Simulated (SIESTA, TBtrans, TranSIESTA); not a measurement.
# Green-function transport: BN in line between two Ru chains (relaxed at zero bias, lead layers held), part 5 of 6

Wanted: T(E) and the current-voltage curve of BN in line between two Ru chains (relaxed at zero bias, lead layers held). The current runs along the third cell vector; the first and last atoms are layers of the leads.

SIESTA 5.4.2, TranSIESTA 5.4.2 and TBtrans 5.4.2; PBE, numerical atomic orbitals (DZP), PseudoDojo norm-conserving files converted to PSML; Green functions with half-infinite leads (the session's first sound run).

So far, transmission at the Fermi level: step 5 (T(E) at 0 V, case first run) 0.906; step 7 (bias 0.3 V) 0.912; step 9 (bias 0.6 V) 0.916; step 11 (bias 0.9 V) 0.920; step 12 (bias 1.2 V) 0.921.

## (15) Transmission and current under bias, case bias reversed, bias -0.3 V

This step: PBE, numerical atomic orbitals (DZP), PseudoDojo norm-conserving files converted to PSML; open system by non-equilibrium Green functions (TBtrans 5.4.2).

Input file TBT.fdf:

```
TS.Voltage -0.3 eV
%block TBT.k
  1 0 0 0.0
  0 1 0 0.0
  0 0 1 0.0
%endblock TBT.k
%block TBT.Contour.line
  from -2.0125 eV to 2.0125 eV
  delta 0.025 eV
  method mid-rule
%endblock TBT.Contour.line
TBT.T.Bulk true
TBT.DOS.Gf true
TBT.T.Eig 3
TBT.Elecs.Eta 0.0001 eV
TBT.DOS.A true
TBT.Current.Orb true
%include DEV.fdf
```

Command:

```sh
$ OMP_NUM_THREADS=1 mpirun -n 4 tbtrans TBT.fdf > reverse.tbt-0.3.out
```

The program printed:

```text
[set-up: chosen lines alone; mixer, timer, moment and ruler lines and repeats of a warning are left out throughout]
                           *  WELCOME TO TBtrans  *
reinit: Reading from file TBT.fdf
reinit: System Label: DEV
tbt: Number of transport k-points = 1
tbt: Electronic temperature (reference)             =  300.0000 K
tbt: Voltage                                        =   -0.3000 Volts
tbt:           >> Electrodes <<
tbt: >> Left
tbt:   Chemical shift                               =   -0.150000 eV
tbt:   Electronic temperature                       =  300.000000 K
[...]
tbt:   Chemical shift                               =    0.150000 eV
tbt:   Electronic temperature                       =  300.000000 K
tbt:   Electrode self-energy imaginary Eta          =  0.1000E-03 eV
ts:              >> TBtrans contour <<
 Left principal cell is perfect!
 Right principal cell is perfect!
Region (6): [A]-device
  [ 5 -- 10 ]
  [ 1 -- 4 ]
  [ 5 -- 7 ]
  [ 11 -- 14 ]
  [ 7 -- 10 ]
Region (2): [TRI] device region
tbt: [memory] sum of electrode and sparse: 1.229 MB
tbt: Estimated file size of DEV.TBT.nc: 5.006 MB
[...]
Currents (ensure entire Fermi function window):
Left -> Right, V [V] / I [A]: -.300000     V / -.104437E-04 A
Left -> Right, V [V] / P [W]: -.300000     V / -.157981E-05 W
```

The job ended after 2.8 s (4 MPI ranks of Arm Neoverse V1, shared host; peak memory 0.21 GiB).

One spin; bias -0.3 V. Table of transmission by energy, zero at the mean Fermi level:

energy (eV), transmission and a bar:
```
   -2.000       1.02 #######################
   -1.800       0.95 #####################
   -1.600       0.87 ###################
   -1.400       0.81 ##################
   -1.200       0.78 #################
   -1.000       0.80 ##################
   -0.800       0.82 ##################
   -0.600       0.84 ###################
   -0.400       0.86 ###################
   -0.200       0.88 ###################
    0.000       0.90 ####################
    0.200       0.92 #####################
    0.400       0.96 #####################
    0.600       1.00 ######################
    0.800       1.06 ########################
    1.000       1.12 #########################
    1.200       1.20 ###########################
    1.400       1.30 #############################
    1.425       1.33 ##############################
    1.600       1.30 #############################
    1.800       1.25 ############################
    2.000       0.04
```

The current is -20.9 μA for both spins, so I/V is 0.899 G0. TBtrans prints one spin, half of that. By hand: Landauer's sum over the window from -0.15 to 0.15 eV: T at five even points is 0.881, 0.890, 0.898, 0.907, 0.917, Simpson's rule gives a mean of 0.898, and I ≈ 77.48 µS × 0.898 × -0.3 V = -20.9 μA, with sharp Fermi edges.

## (16) Transmission and current under bias, case bias reversed, bias -0.6 V

The self-consistent run for this step, of the same form as before, is left out; it ended after 36 cycles with 0.016 electron out of balance.

Changes to TBT.fdf since step 15:

```diff
@@ -1,2 +1,2 @@
-TS.Voltage -0.3 eV
+TS.Voltage -0.6 eV
 %block TBT.k
```

Command:

```sh
$ OMP_NUM_THREADS=1 mpirun -n 4 tbtrans TBT.fdf > reverse.tbt-0.6.out
```

The program printed:

```text
[set-up: chosen lines alone; mixer, timer, moment and ruler lines and repeats of a warning are left out throughout]
                           *  WELCOME TO TBtrans  *
reinit: Reading from file TBT.fdf
reinit: System Label: DEV
tbt: Number of transport k-points = 1
tbt: Electronic temperature (reference)             =  300.0000 K
tbt: Voltage                                        =   -0.6000 Volts
tbt:           >> Electrodes <<
tbt: >> Left
tbt:   Chemical shift                               =   -0.300000 eV
tbt:   Electronic temperature                       =  300.000000 K
[...]
tbt:   Chemical shift                               =    0.300000 eV
tbt:   Electronic temperature                       =  300.000000 K
tbt:   Electrode self-energy imaginary Eta          =  0.1000E-03 eV
ts:              >> TBtrans contour <<
 Left principal cell is perfect!
 Right principal cell is perfect!
Region (6): [A]-device
  [ 5 -- 10 ]
  [ 1 -- 4 ]
  [ 5 -- 7 ]
  [ 11 -- 14 ]
  [ 7 -- 10 ]
Region (2): [TRI] device region
tbt: [memory] sum of electrode and sparse: 1.229 MB
tbt: Estimated file size of DEV.TBT.nc: 5.006 MB
[...]
Currents (ensure entire Fermi function window):
Left -> Right, V [V] / I [A]: -.600000     V / -.207304E-04 A
Left -> Right, V [V] / P [W]: -.600000     V / -.631425E-05 W
```

It took 2.8 s on 4 MPI ranks; peak memory 0.21 GiB.

One spin; bias -0.6 V. The transmission by energy, zero at the mean Fermi level:

```tsv
energy (eV)	transmission
-2.000	1.08
-1.900	1.03
-1.800	0.980
-1.700	0.927
-1.600	0.869
-1.500	0.856
-1.400	0.846
-1.300	0.838
-1.200	0.829
-1.100	0.814
-1.000	0.793
-0.900	0.807
-0.800	0.817
-0.700	0.825
-0.600	0.833
-0.500	0.841
-0.400	0.849
-0.300	0.858
-0.200	0.867
-0.100	0.878
0.000	0.889
0.100	0.903
0.200	0.918
0.300	0.935
0.400	0.954
0.500	0.977
0.600	1.00
0.700	1.03
0.800	1.06
0.900	1.09
1.000	1.13
1.100	1.17
1.200	1.21
1.275	1.27
1.300	1.21
1.400	1.22
1.500	1.23
1.600	1.20
1.700	1.11
1.800	0.777
1.900	0.0464
2.000	0.0399
```

The current is -41.5 μA for both spins, so I/V is 0.892 G0. TBtrans prints one spin, half of that. By hand: Landauer's sum over the window from -0.3 to 0.3 eV: T at five even points is 0.858, 0.872, 0.889, 0.910, 0.935, Simpson's rule gives a mean of 0.892, and I ≈ 77.48 µS × 0.892 × -0.6 V = -41.5 μA, with sharp Fermi edges.

## (17) Self-consistent junction under bias, case bias reversed, bias -0.9 V

This step: PBE, numerical atomic orbitals (DZP), PseudoDojo norm-conserving files converted to PSML; open system by non-equilibrium Green functions (TranSIESTA 5.4.2).

The bias moves on to -0.9 V from the last converged density.

Input file DEV.fdf:

```
SystemLabel DEV
NumberOfAtoms 14
NumberOfSpecies 3
%block ChemicalSpeciesLabel
  1 44 Ru
  2 5 B
  3 7 N
%endblock ChemicalSpeciesLabel
LatticeConstant 1.0 Ang
%block LatticeVectors
  9.000000 0.000000 0.000000
  0.000000 9.000000 0.000000
  0.000000 0.000000 29.625000
%endblock LatticeVectors
AtomicCoordinatesFormat Ang
%block AtomicCoordinatesAndAtomicSpecies
  4.500000 4.500000 1.125000 1
  4.500000 4.500000 3.375000 1
  4.500000 4.500000 5.625000 1
  4.500000 4.500000 7.875000 1
  4.500000 4.500000 10.054979 1
  4.500000 4.500000 12.205525 1
  4.500000 4.500000 14.241594 2
  4.500000 4.500000 15.556855 3
  4.500000 4.500000 17.407377 1
  4.500000 4.500000 19.525904 1
  4.500000 4.500000 21.750000 1
  4.500000 4.500000 24.000000 1
  4.500000 4.500000 26.250000 1
  4.500000 4.500000 28.500000 1
%endblock AtomicCoordinatesAndAtomicSpecies
XC.Functional GGA
XC.Authors PBE
PAO.BasisSize DZP
PAO.EnergyShift 0.01 Ry
PAO.SplitNorm 0.15
Mesh.Cutoff 300 Ry
ElectronicTemperature 300 K
Spin non-polarized
MaxSCFIterations 120
SCF.MustConverge true
SCF.DM.Tolerance 0.002
SCF.H.Tolerance 0.03 eV
TS.SCF.DM.Tolerance 0.0001
TS.SCF.H.Tolerance 3.675e-04 Ry
SCF.Mixer.Method Pulay
SCF.Mixer.Weight 0.1
SCF.Mixer.History 4
WriteMullikenPop 1
%block kgrid.MonkhorstPack
  1 0 0 0.0
  0 1 0 0.0
  0 0 6 0.0
%endblock kgrid.MonkhorstPack
%block TS.Elecs
  Left
  Right
%endblock TS.Elecs
%block TS.Elec.Left
  HS ELEC.TSHS
  DM-init bulk
  chemical-potential Left
  semi-inf-direction -A3
  electrode-position 1
  bulk true
  Eta 0.0001 eV
  Out-of-core true
  tbt.Out-of-core false
%endblock TS.Elec.Left
%block TS.Elec.Right
  HS ELEC.TSHS
  DM-init bulk
  chemical-potential Right
  semi-inf-direction +A3
  electrode-position end -1
  bulk true
  Eta 0.0001 eV
  Out-of-core true
  tbt.Out-of-core false
%endblock TS.Elec.Right
%block TS.ChemPots
  Left
  Right
%endblock TS.ChemPots
%block TS.ChemPot.Left
  mu V/2
  contour.eq
    begin
      C-Left
      T-Left
    end
%endblock TS.ChemPot.Left
%block TS.Contour.C-Left
  part circle
  from -100.0 eV + V/2 to -10 kT + V/2
  points 40
  method g-legendre
%endblock TS.Contour.C-Left
%block TS.Contour.T-Left
  part tail
  from prev to inf
  points 10
  method g-fermi
%endblock TS.Contour.T-Left
%block TS.ChemPot.Right
  mu -V/2
  contour.eq
    begin
      C-Right
      T-Right
    end
%endblock TS.ChemPot.Right
%block TS.Contour.C-Right
  part circle
  from -100.0 eV - V/2 to -10 kT - V/2
  points 40
  method g-legendre
%endblock TS.Contour.C-Right
%block TS.Contour.T-Right
  part tail
  from prev to inf
  points 10
  method g-fermi
%endblock TS.Contour.T-Right
TS.Elecs.Neglect.Principal true
TS.Contours.Eq.Pole 2.5 eV
%block TS.Contours.nEq
  neq
%endblock TS.Contours.nEq
%block TS.Contour.nEq.neq
  part line
  from -|V|/2 - 5 kT to |V|/2 + 5 kT
  delta 0.02 eV
  method mid-rule
%endblock TS.Contour.nEq.neq
SaveElectrostaticPotential true
DM.UseSaveDM true
SolutionMethod transiesta
TS.Voltage -0.9 eV
TS.SCF.dQ.Converge false
TS.Contours.nEq.Eta 0.005 eV
```

Command:

```sh
$ OMP_NUM_THREADS=1 mpirun -n 4 siesta DEV.fdf > reverse.scf-0.9.out
```

The program printed:

```text
[...]
initatomlists: Number of atoms, orbitals, and projectors:     14   254   232
siesta: k-grid: Number of k-points = 4
ts: Voltage                                         =   -0.9000 Volts
Attempting to read DM, EDM from TSDE file... Succeeded...
InitMesh: MESH = 96 x 96 x 320 = 2949120
[...]
iscf     Eharris(eV)        E_KS(eV)     FreeEng(eV)     dDmax    Ef(eV) dHmax(eV)
[...]
ts-scf:   34   -42125.323961   -42125.331419   -42125.331419  0.000423 -4.429842  0.015922
ts-q:    71.305    63.093     0.780    63.093     0.839  0.178E-01
[...]
ts-q:    71.304    63.093     0.780    63.093     0.839  0.167E-01
ts-scf:   37   -42125.339531   -42125.339441   -42125.339441  0.000051 -4.429842  0.002314
[...]
SCF Convergence by DM+H criterion
max |DM_out - DM_in|         :     0.0000508877
max |H_out - H_in|      (eV) :     0.0023142440
     Q(TS) - Q(dev)          :     0.0167012919
SCF cycle converged after 37 iterations
Total charge                  [Q]  :    200.01670
Excess charge                [dQ]  :  1.67013E-02
siesta:         Total =  -33297.093074
siesta:         Fermi =      -4.429842
dhscf: Vacuum level (max, mean) =    0.498756    0.113787 eV
Job completed
```

Run time: 41 s. Hardware: 4 MPI ranks; peak memory 1.2 GiB.

Electrostatic, mean over the points within 1.5 Å of the atoms' projections. Table of potential energy less that at 0 V, bias -0.9 V by z:

z (Å), potential energy less that at 0 V, bias -0.9 V (eV) and a bar from the least value:
```
        0     -0.450 #
        1     -0.444 #
        2     -0.438 #
        3     -0.432 #
        4     -0.427 ##
        5     -0.424 ##
        6     -0.425 ##
        7     -0.437 #
        8     -0.459 #
        9     -0.443 #
       10     -0.448 #
       11     -0.373 ###
       12     -0.478 
       13     -0.346 ####
       14     -0.111 ############
       15      0.137 ####################
       16      0.160 #####################
       17      0.400 ############################
       18      0.447 ##############################
       19      0.379 ############################
       20      0.414 #############################
       21      0.448 ##############################
       22      0.456 ##############################
       23      0.440 ##############################
       24      0.432 #############################
       25      0.431 #############################
       26      0.434 #############################
       27      0.438 #############################
       28      0.443 ##############################
       29      0.449 ##############################
```

The open region is not held to a fixed charge; it ends 0.017 electron over neutrality, which is small.

## (18) Transmission and current under bias, case bias reversed, bias -0.9 V

This step: PBE, numerical atomic orbitals (DZP), PseudoDojo norm-conserving files converted to PSML; open system by non-equilibrium Green functions (TBtrans 5.4.2).

Changes to TBT.fdf since step 16:

```diff
@@ -1,2 +1,2 @@
-TS.Voltage -0.6 eV
+TS.Voltage -0.9 eV
 %block TBT.k
```

Command:

```sh
$ OMP_NUM_THREADS=1 mpirun -n 4 tbtrans TBT.fdf > reverse.tbt-0.9.out
```

The program printed:

```text
[set-up: chosen lines alone; mixer, timer, moment and ruler lines and repeats of a warning are left out throughout]
                           *  WELCOME TO TBtrans  *
reinit: Reading from file TBT.fdf
reinit: System Label: DEV
tbt: Number of transport k-points = 1
tbt: Electronic temperature (reference)             =  300.0000 K
tbt: Voltage                                        =   -0.9000 Volts
tbt:           >> Electrodes <<
tbt: >> Left
tbt:   Chemical shift                               =   -0.450000 eV
tbt:   Electronic temperature                       =  300.000000 K
[...]
tbt:   Chemical shift                               =    0.450000 eV
tbt:   Electronic temperature                       =  300.000000 K
tbt:   Electrode self-energy imaginary Eta          =  0.1000E-03 eV
ts:              >> TBtrans contour <<
 Left principal cell is perfect!
 Right principal cell is perfect!
Region (6): [A]-device
  [ 5 -- 10 ]
  [ 1 -- 4 ]
  [ 5 -- 7 ]
  [ 11 -- 14 ]
  [ 7 -- 10 ]
Region (2): [TRI] device region
tbt: [memory] sum of electrode and sparse: 1.229 MB
tbt: Estimated file size of DEV.TBT.nc: 5.006 MB
[...]
Currents (ensure entire Fermi function window):
Left -> Right, V [V] / I [A]: -.900000     V / -.309256E-04 A
Left -> Right, V [V] / P [W]: -.900000     V / -.142661E-04 W
```

Run time: 2.8 s. Hardware: 4 MPI ranks; peak memory 0.21 GiB.

One spin; bias -0.9 V. Table of transmission by energy, zero at the mean Fermi level:

energy (eV), transmission and a bar:
```
   -2.000       1.14 ############################
   -1.800       0.98 ########################
   -1.600       0.91 ######################
   -1.400       0.88 #####################
   -1.200       0.85 ####################
   -1.000       0.82 ####################
   -0.800       0.80 ###################
   -0.600       0.82 ####################
   -0.400       0.84 ####################
   -0.200       0.86 ####################
    0.000       0.88 #####################
    0.200       0.91 ######################
    0.400       0.95 #######################
    0.600       1.01 ########################
    0.800       1.07 ##########################
    1.000       1.14 ############################
    1.125       1.23 ##############################
    1.200       1.17 ############################
    1.400       1.16 ############################
    1.600       0.95 #######################
    1.800       0.05 
    2.000       0.05
```

The current is -61.9 μA for both spins, so I/V is 0.887 G0. TBtrans prints one spin, half of that.

## (19) The series together

The series side by side:

```tsv
bias (V)	current (A, both spins)
-0.9	-6.19e-5
-0.6	-4.15e-5
-0.3	-2.09e-5
0.3	2.12e-5
0.6	4.26e-5
0.9	6.42e-5
1.2	8.56e-5
```

The runs together. The transmission by energy, zero at the mean Fermi level:

```tsv
energy (eV)	-0.9	-0.6	-0.3	0.6	0.9	1.2
-2.0000	1.14	1.08	1.02	0.867	0.819	0.768
-1.7500	0.954	0.955	0.928	0.812	0.743	0.716
-1.5000	0.893	0.856	0.816	0.758	0.738	0.715
-1.2500	0.856	0.833	0.798	0.756	0.743	0.724
-1.0000	0.824	0.793	0.800	0.736	0.743	0.737
-0.7500	0.807	0.821	0.825	0.795	0.767	0.713
-0.5000	0.829	0.841	0.848	0.841	0.827	0.805
-0.2500	0.851	0.862	0.871	0.880	0.876	0.867
0.0000	0.880	0.889	0.898	0.916	0.920	0.921
0.2500	0.922	0.926	0.932	0.954	0.964	0.974
0.5000	0.978	0.977	0.978	1.00	1.02	1.04
0.7500	1.05	1.04	1.04	1.06	1.08	1.12
1.0000	1.14	1.13	1.12	1.15	1.19	1.24
1.1250	1.23	1.18	1.17	1.21	1.28	1.28
1.2500	1.17	1.24	1.22	1.29	1.30	1.36
1.4250	1.16	1.23	1.33	1.36	1.42	1.51
1.5000	1.11	1.23	1.29	1.41	1.47	1.45
1.7500	0.0499	1.00	1.28	1.56	0.0595	0.0577
2.0000	0.0492	0.0399	0.0394	0.0377	0.0620	0.0554
```

## (20) Current against voltage, case bias reversed

This step: PBE, numerical atomic orbitals (DZP), PseudoDojo norm-conserving files converted to PSML; open system by non-equilibrium Green functions (SIESTA post-processed).

Current through one cell, both spins against bias:

```tsv
bias (V)	self-consistent (μA)	from the zero-bias transmission (μA)
0.000	0	0
-0.300	-20.9	-21.1
-0.600	-41.5	-42.2
-0.900	-61.9	-63.4
```

(Continued in part 6 of 6.)

[Logs are printed without paths, hosts, clocks, repeated set-up lines and the standing remarks that a program may print on its own settings, such as how far it seeks lower states.]

[Hosts, paths, dates, database ids (printed as entryN), source tags and the programs' standing remarks are cut or masked in the printed files.]

[The hand estimate by Mott's formula is printed only where it lies within 25 % of the full integral.]
